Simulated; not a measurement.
# Simulated STM of Pb(110)-(2x1)-O added row, part 3 of 4

What would an STM show on Pb(110)-(2x1)-O added row at several biases?

Plane-wave DFT, r2SCAN, built-in PAW (the session's first sound run).

So far, work function, upper face (eV): step 2 (relaxation) 3.67; step 3 (band densities for the images) 3.61.

### Step 4. Another functional: hamiltonian.xc = "lda"

This step: plane-wave DFT, LDA, built-in PAW; Tersoff-Hamann images, but for the change named below.

The geometry is kept and the functional is LDA; other changes against the main runs: but for the change named below files and cutoff 500 → 420.

Contents of input.yaml:

```yaml
crystal:
  lattice:
    - [4.95, 0.0, 0.0]
    - [0.0, 7.0003571337, 0.0]
    - [0.0, 0.0, 24.1003571337]
  atoms:
    - { symbol: Pb, position: [0.0, 0.0, 0.352691869] }
    - { symbol: Pb, position: [0.0, 0.5, 0.352691869] }
    - { symbol: Pb, position: [0.5, 0.25, 0.4253086055] }
    - { symbol: Pb, position: [0.5, 0.75, 0.4253086055] }
    - { symbol: Pb, position: [0.0, 0.0, 0.5016303885] }
    - { symbol: Pb, position: [0.0, 0.5, 0.4872583643] }
    - { symbol: Pb, position: [0.5, 0.2445527773, 0.5727193709] }
    - { symbol: Pb, position: [0.5, 0.7554472227, 0.5727193709] }
    - { symbol: Pb, position: [0.0, 0.0, 0.6413355619] }
    - { symbol: O, position: [0.5, 0.0, 0.6363029226] }
kpoints:
  mp_grid: { grid: [12, 10, 1] }
hamiltonian:
  xc: lda
scf:
  occupations: { method: fermi_dirac, width: 0.05 }
  convergence: { dr2_threshold: 1.0e-09 }
  n_extra_bands: 22
efield:
  axis: 3
  dipole_correction: true
  ramp_position: 0.97
  ramp_width: 0.06
output:
  band_densities: [{ e_range: [-0.7, 0] }, { e_range: [0, 0.7] }]
  write_potential: true
  write_density: true
  volumetric_format: npy
```

Command:

```
$ dft run input.yaml --threads 4 --pin off --max-ram 6144MiB --backend cpu --events-out ev --progress --plain --runs-dir out
```

Numbers of over 12 decimals in the logs are rounded to 6 here.

The program printed:

```text
[...]
Crystal: 10 atoms, lattice volume = 835.120 Å³
Basis set: ecut = 420 eV, 16327 PW (Γ)
Bands: 88, of which v1, the nominal top of the filled ones, is band 66 counted from 1 (65 counted from 0)
Symmetry: 4 space group operations
[...]
k-points: 42 of 120
[...]
SCF iter   1: F=—  HF=-104972.590156 eV  |F-HF|=—  |Δ(HF+E_count)|=         —  Δρ=4.32e-3  dr2=1.74e0  ethr=1.77e-3  p=0.038 e·Å  D=8.20e-3 V/Å  ΔV_dip=-0.20 eV  dr2_dipole=6.91e-1  V_vac-E_F(+/−)=3.79/3.99 eV  ⟨swp⟩=7.1  Hψ=17867  notcnv=0  defer=246
[...]
SCF iter  10: F=-104972.481684 eV  HF=-104972.481684 eV  |F-HF|=4.80e-10  |Δ(HF+E_count)|=   2.28e-9  Δρ=1.92e-7  dr2=5.11e-10  ethr=1.00e-12  p=-0.006 e·Å  D=-1.22e-3 V/Å  ΔV_dip=0.03 eV  dr2_dipole=2.26e-11  V_vac-E_F(+/−)=3.87/3.84 eV  ⟨swp⟩=14.3  Hψ=19566  notcnv=0
SCF 1 converged in 10 iterations: F = -104972.481684 eV  dr2 = 5.11e-10
[...]
SCF converged after 10 iterations
Free energy (F): -104972.481684 eV
[...]
Internal energy: -104972.429436 eV  (E = F + TS)
E sigma→0 (E₀):  -104972.455560 eV
Entropy (-TS):   -0.052248 eV (-5.225 meV/atom)
Fermi energy:    0.976353 eV
Dipole field:    D = -0.001217 V/Å  (p = -0.005617 e·Å, saw-weighted, corrected)
Work function:   Φ+ = 3.8693 eV   Φ− = 3.8400 eV
[...]
--- Band table (eV; the first three rows and the last of 42) ---
  k-point 0: bands = [... 62 lower, -0.0330, 0.2751, 0.4075, 0.7501, 1.5559, 1.8205, 1.8428, 1.9210, ... 18 higher]
  k-point 1: bands = [... 62 lower, 0.1012, 0.2939, 0.4314, 0.8714, 1.2484, 1.5119, 1.9635, 2.0677, ... 18 higher]
  k-point 2: bands = [... 62 lower, 0.3021, 0.3410, 0.4764, 0.7309, 1.2082, 1.4468, 2.0189, 2.0698, ... 18 higher]
  k-point 41: bands = [... 62 lower, -0.2728, 0.0205, 0.0336, 0.2016, 0.9755, 1.3043, 1.6085, 2.0248, ... 18 higher]
--- Band densities, each state counted as filled ---
  window                                       electrons  max residual (eV)  cut levels
  e_range: [-0.7, 0]                            3.033333             5.8e-6           0
  e_range: [0, 0.7]                             4.983333             4.4e-4           0
```

The job ended after 63 s (4 threads of AMD EPYC 9R14 (Zen 4), shared host; peak memory 3.8 GiB).

This step gave:

* energy at zero smearing: -104972.4556 eV
* work function, upper face: 3.869 eV
* work function, lower face: 3.840 eV
* dipole along the normal: -0.005617 e·Å
* decay constant at -0.7 V: 1.151 Å⁻¹
* decay constant at +0.7 V: 1.045 Å⁻¹
* step between the vacuum levels: 0.02933 eV

Tip height over the top atom over a1 and a2. Constant current at the density 4.398e-05 e/Å^3, sample bias -0.7 V.

Values in Å, 12 rows by 16 columns, each cell a mean:
```
3.44 3.42 3.36 3.26 3.11 2.92 2.71 2.54 2.49 2.56 2.73 2.94 3.13 3.27 3.37 3.42
3.40 3.38 3.32 3.22 3.08 2.90 2.68 2.47 2.38 2.49 2.70 2.92 3.10 3.23 3.33 3.38
3.30 3.27 3.22 3.13 2.99 2.82 2.61 2.39 2.28 2.41 2.63 2.84 3.01 3.14 3.23 3.28
3.11 3.09 3.04 2.95 2.83 2.67 2.48 2.31 2.23 2.32 2.50 2.69 2.84 2.96 3.04 3.10
2.86 2.84 2.79 2.71 2.60 2.47 2.33 2.22 2.17 2.23 2.35 2.48 2.61 2.72 2.80 2.84
2.66 2.64 2.59 2.53 2.44 2.33 2.24 2.16 2.13 2.17 2.24 2.34 2.45 2.53 2.60 2.64
2.74 2.72 2.67 2.60 2.50 2.38 2.27 2.18 2.15 2.19 2.28 2.40 2.51 2.60 2.68 2.72
2.99 2.97 2.92 2.83 2.72 2.57 2.41 2.26 2.20 2.28 2.43 2.59 2.73 2.84 2.93 2.98
3.21 3.19 3.14 3.05 2.92 2.75 2.55 2.35 2.25 2.37 2.57 2.77 2.93 3.06 3.15 3.20
3.36 3.33 3.28 3.18 3.05 2.87 2.65 2.43 2.33 2.45 2.67 2.89 3.06 3.19 3.29 3.34
3.43 3.40 3.34 3.24 3.10 2.92 2.70 2.51 2.44 2.53 2.72 2.94 3.12 3.26 3.35 3.41
3.45 3.42 3.36 3.26 3.11 2.92 2.71 2.56 2.51 2.57 2.73 2.94 3.13 3.27 3.37 3.43
```
Columns: a1 from 0 to 0.944; rows upwards: a2 from 0 to 0.958.

Tip height over the top atom over a1 and a2. Constant current at the density 2.265e-04 e/Å^3, sample bias +0.7 V.

Values in Å, 12 rows by 16 columns, each cell a mean:
```
3.51 3.49 3.44 3.35 3.23 3.09 2.92 2.76 2.70 2.78 2.93 3.10 3.25 3.36 3.44 3.49
3.41 3.39 3.34 3.25 3.14 2.99 2.83 2.68 2.62 2.70 2.84 3.00 3.15 3.26 3.34 3.39
3.22 3.20 3.15 3.07 2.96 2.82 2.68 2.55 2.51 2.57 2.69 2.83 2.97 3.08 3.16 3.21
2.95 2.93 2.88 2.81 2.71 2.60 2.49 2.41 2.38 2.41 2.50 2.61 2.72 2.82 2.89 2.94
2.62 2.60 2.56 2.50 2.44 2.37 2.31 2.27 2.26 2.28 2.32 2.38 2.44 2.51 2.57 2.60
2.36 2.36 2.33 2.30 2.27 2.24 2.22 2.20 2.20 2.21 2.22 2.24 2.27 2.30 2.34 2.36
2.46 2.45 2.42 2.38 2.33 2.28 2.25 2.23 2.22 2.23 2.25 2.29 2.33 2.38 2.42 2.45
2.79 2.77 2.73 2.66 2.57 2.48 2.39 2.33 2.31 2.34 2.40 2.49 2.58 2.66 2.73 2.77
3.10 3.08 3.03 2.95 2.84 2.71 2.58 2.48 2.44 2.49 2.60 2.73 2.85 2.96 3.04 3.08
3.33 3.31 3.26 3.17 3.06 2.91 2.76 2.62 2.57 2.64 2.77 2.93 3.07 3.18 3.26 3.31
3.47 3.45 3.40 3.31 3.19 3.05 2.88 2.73 2.67 2.75 2.90 3.06 3.21 3.32 3.40 3.45
3.53 3.51 3.46 3.37 3.25 3.10 2.94 2.78 2.72 2.80 2.95 3.12 3.27 3.38 3.46 3.51
```
Columns: a1 from 0 to 0.944; rows upwards: a2 from 0 to 0.958.

The work function comes to 3.87 eV, +0.26 eV from the first level.

### Step 5. Another functional: hamiltonian.xc = "pbe"

This step: plane-wave DFT, PBE, built-in PAW; Tersoff-Hamann images, but for the change named below.

The geometry is kept and the functional is PBE; other changes against the main runs: but for the change named below files and cutoff 500 → 420.

input.yaml: that of step 4 with these lines changed.

```diff
@@ -19,3 +19,3 @@
 hamiltonian:
-  xc: lda
+  xc: pbe
 scf:
```

The program printed:

```text
[...]
Crystal: 10 atoms, lattice volume = 835.120 Å³
Basis set: ecut = 420 eV, 16327 PW (Γ)
Bands: 88, of which v1, the nominal top of the filled ones, is band 66 counted from 1 (65 counted from 0)
Symmetry: 4 space group operations
[...]
k-points: 42 of 120
[...]
SCF iter   1: F=—  HF=-107722.304613 eV  |F-HF|=—  |Δ(HF+E_count)|=         —  Δρ=3.10e-3  dr2=1.87e0  ethr=1.77e-3  p=0.038 e·Å  D=8.20e-3 V/Å  ΔV_dip=-0.20 eV  dr2_dipole=7.63e-1  V_vac-E_F(+/−)=3.43/3.63 eV  ⟨swp⟩=7.1  Hψ=17965  notcnv=0  defer=208
[...]
SCF iter  10: F=-107722.217790 eV  HF=-107722.217790 eV  |F-HF|=1.75e-10  |Δ(HF+E_count)|=   1.11e-8  Δρ=2.07e-7  dr2=6.71e-10  ethr=1.00e-12  p=-0.001 e·Å  D=-2.75e-4 V/Å  ΔV_dip=0.01 eV  dr2_dipole=1.64e-12  V_vac-E_F(+/−)=3.54/3.54 eV  ⟨swp⟩=13.9  Hψ=17658  notcnv=0
SCF 1 converged in 10 iterations: F = -107722.217790 eV  dr2 = 6.71e-10
[...]
SCF converged after 10 iterations
Free energy (F): -107722.217790 eV
[...]
Internal energy: -107722.165926 eV  (E = F + TS)
E sigma→0 (E₀):  -107722.191858 eV
Entropy (-TS):   -0.051864 eV (-5.186 meV/atom)
Fermi energy:    1.315130 eV
Dipole field:    D = -0.000275 V/Å  (p = -0.001267 e·Å, saw-weighted, corrected)
Work function:   Φ+ = 3.5423 eV   Φ− = 3.5357 eV
[...]
--- Band table (eV; the first three rows and the last of 42) ---
  k-point 0: bands = [... 62 lower, 0.3196, 0.6091, 0.7349, 1.0819, 1.8865, 2.1496, 2.1774, 2.2704, ... 18 higher]
  k-point 1: bands = [... 62 lower, 0.4456, 0.6273, 0.7588, 1.2109, 1.5778, 1.8408, 2.3130, 2.4002, ... 18 higher]
  k-point 2: bands = [... 62 lower, 0.6427, 0.6697, 0.8024, 1.0603, 1.5568, 1.7764, 2.3640, 2.4115, ... 18 higher]
  k-point 41: bands = [... 62 lower, 0.0626, 0.3634, 0.3758, 0.5468, 1.3095, 1.6437, 1.9654, 2.3669, ... 18 higher]
--- Band densities, each state counted as filled ---
  window                                       electrons  max residual (eV)  cut levels
  e_range: [-0.7, 0]                            2.966667             3.2e-6           0
  e_range: [0, 0.7]                             5.083333             4.9e-4           0
```

Wall time 62 s (4 threads); peak memory 3.8 GiB; 4.1 min of CPU time.

Numbers from this step:

- energy at zero smearing: -107722.1919 eV
- work function, upper face: 3.542 eV
- dipole along the normal: -0.001267 e·Å
- decay constant at -0.7 V: 1.112 Å⁻¹
- decay constant at +0.7 V: 0.9853 Å⁻¹

Tip height over the top atom over a1 and a2. Constant current at the density 4.769e-05 e/Å^3, sample bias -0.7 V.

Ten even steps from '0' (2.06 Å) to '9' (3.46 Å):
```
999887543334578899
999887543234578899
999886542224568899
999876532123567899
998876532123567889
888766431013466788
877765421012456777
776654321012345667
665543210001234556
554432210001223445
444322100000122344
433322100000122333
444322100000122344
554432210001223445
665543210001234556
776654321012345667
877765421012456777
888766431013466788
998876532123567889
999876532123567899
999886542224568899
999887543234578899
999887543334578899
999887543334578899
```
Columns: a1 from 0 to 0.944; rows upwards: a2 from 0 to 0.958.

Tip height over the top atom over a1 and a2. Constant current at the density 2.726e-04 e/Å^3, sample bias +0.7 V.

Ten even steps from '0' (2.18 Å) to '9' (3.55 Å):
```
999987654345678999
999887643334678899
998876543334567889
888776543234567788
887765432223456778
776654432223445667
665544321112344556
554433211111233445
333322110001122333
222211000000011222
111100000000000111
110000000000000001
111100000000000111
222211000000011222
333322110001122333
554433211111233445
665544321112344556
776654432223445667
887765432223456778
888776543234567788
998876543334567889
999887643334678899
999987654345678999
999987654345678999
```
Columns: a1 from 0 to 0.944; rows upwards: a2 from 0 to 0.958.

The work function comes to 3.54 eV, -0.06 eV from the first level.

### Step 6. Varying the input

This step: plane-wave DFT, r2SCAN, built-in PAW; Tersoff-Hamann images.

A run with a changed input: it repeats the earlier run that gave the images with kpoints.mp_grid.grid from [12, 10, 1] to [3, 2, 1]; its output block differs too.

input.yaml: that of step 5 with these lines changed.

```diff
@@ -17,5 +17,5 @@
 kpoints:
-  mp_grid: { grid: [12, 10, 1] }
+  mp_grid: { grid: [3, 2, 1] }
 hamiltonian:
-  xc: pbe
+  xc: r2scan
 scf:
```

The program printed:

```text
[...]
Crystal: 10 atoms, lattice volume = 835.120 Å³
Basis set: ecut = 500 eV, 21141 PW (Γ), exchange–correlation on 160×216×720 points (64 copies of the dense FFT grid, shifted against one another)
Bands: 88, of which v1, the nominal top of the filled ones, is band 66 counted from 1 (65 counted from 0)
Symmetry: 4 space group operations
[...]
k-points: 4 of 6
[...]
SCF iter   1: F=—  HF=-107852.997007 eV  |F-HF|=—  |Δ(HF+E_count)|=         —  Δρ=5.94e-3  dr2=2.44e0  dr2_τ=7.34e-2  ethr=1.77e-3  p=0.038 e·Å  D=8.20e-3 V/Å  ΔV_dip=-0.20 eV  dr2_dipole=9.37e-1  V_vac-E_F(+/−)=3.48/3.67 eV  ⟨swp⟩=7.2  Hψ=1706  notcnv=0  defer=26
[...]
SCF iter  14: F=-107852.941380 eV  HF=-107852.941380 eV  |F-HF|=2.33e-10  |Δ(HF+E_count)|=  6.11e-10  Δρ=6.86e-8  dr2=8.13e-11  dr2_τ=2.44e-12  ethr=1.00e-12  p=0.003 e·Å  D=5.84e-4 V/Å  ΔV_dip=-0.01 eV  dr2_dipole=7.29e-12  V_vac-E_F(+/−)=3.66/3.68 eV  ⟨swp⟩=4.0  Hψ=983  notcnv=0
SCF 1 converged in 14 iterations: F = -107852.941380 eV  dr2 = 8.13e-11
[...]
SCF converged after 14 iterations
[...]
Free energy (F): -107852.941380 eV
[...]
Internal energy: -107852.877280 eV  (E = F + TS)
E sigma→0 (E₀):  -107852.909330 eV
Entropy (-TS):   -0.064100 eV (-6.410 meV/atom)
Fermi energy:    1.209520 eV
Dipole field:    D = 0.000582 V/Å  (p = 0.002686 e·Å, saw-weighted, corrected)
Work function:   Φ+ = 3.6626 eV   Φ− = 3.6766 eV
[...]
--- Band table (eV) ---
  k-point 0: bands = [... 62 lower, 0.1650, 0.4956, 0.5457, 0.9567, 1.8279, 2.0402, 2.0975, 2.2837, ... 18 higher]
  k-point 1: bands = [... 62 lower, 0.2890, 0.4853, 0.8433, 1.1047, 1.1563, 1.4451, 1.6373, 2.0054, ... 18 higher]
  k-point 2: bands = [... 62 lower, -0.9454, 0.1643, 0.2943, 0.5721, 1.2288, 1.7900, 2.2611, 2.7664, ... 18 higher]
  k-point 3: bands = [... 62 lower, -0.2806, -0.1960, 0.6033, 1.2698, 1.3651, 1.4860, 1.7455, 1.8575, ... 18 higher]
--- Band densities, each state counted as filled ---
  window                                       electrons  max residual (eV)  cut levels
  e_range: [-0.7, 0]                            3.000000             1.3e-6           0
  e_range: [0, 0.7]                             5.666667             1.7e-4           0
```

It took 20 s on 4 threads; peak memory 2.9 GiB; 66 s of CPU time.

```tsv
quantity	this run	earlier run	difference
work function, upper face (eV)	3.663	3.606	0.057
dipole along the normal (e·Å)	0.002686	-0.005535	0.0082
decay constant at -0.7 V (Å⁻¹)	1.172	1.126	0.046
corrugation at -0.7 V, setpoint from 3 Å (Å)	1.703	1.189	0.51
decay constant at +0.7 V (Å⁻¹)	1.085	1.030	0.055
corrugation at +0.7 V, setpoint from 3 Å (Å)	1.038	1.237	-0.20
```

What moves beyond 0.01 in its unit (for the dipole 0.5 % and 5e-5 e·Å, for corrugations under 0.1 Å a tenth of their size): dipole along the normal (+0.00822 e·Å), corrugation at -0.7 V, setpoint from 3 Å (+0.514 Å), corrugation at +0.7 V, setpoint from 3 Å (-0.199 Å), work function, upper face (+0.0566 eV) and decay constant at +0.7 V (+0.0555 Å⁻¹), among others.

The change shows in the results, which are not taken further.

(Part 3 of 4 ends here.)

[Logs are printed without paths, hosts, clocks, repeated set-up lines and the standing remarks that a program may print on its own settings, such as how far it seeks lower states.]

[Hosts, paths, dates, database ids (printed as entryN), source tags and the programs' standing remarks are cut or masked in the printed files.]
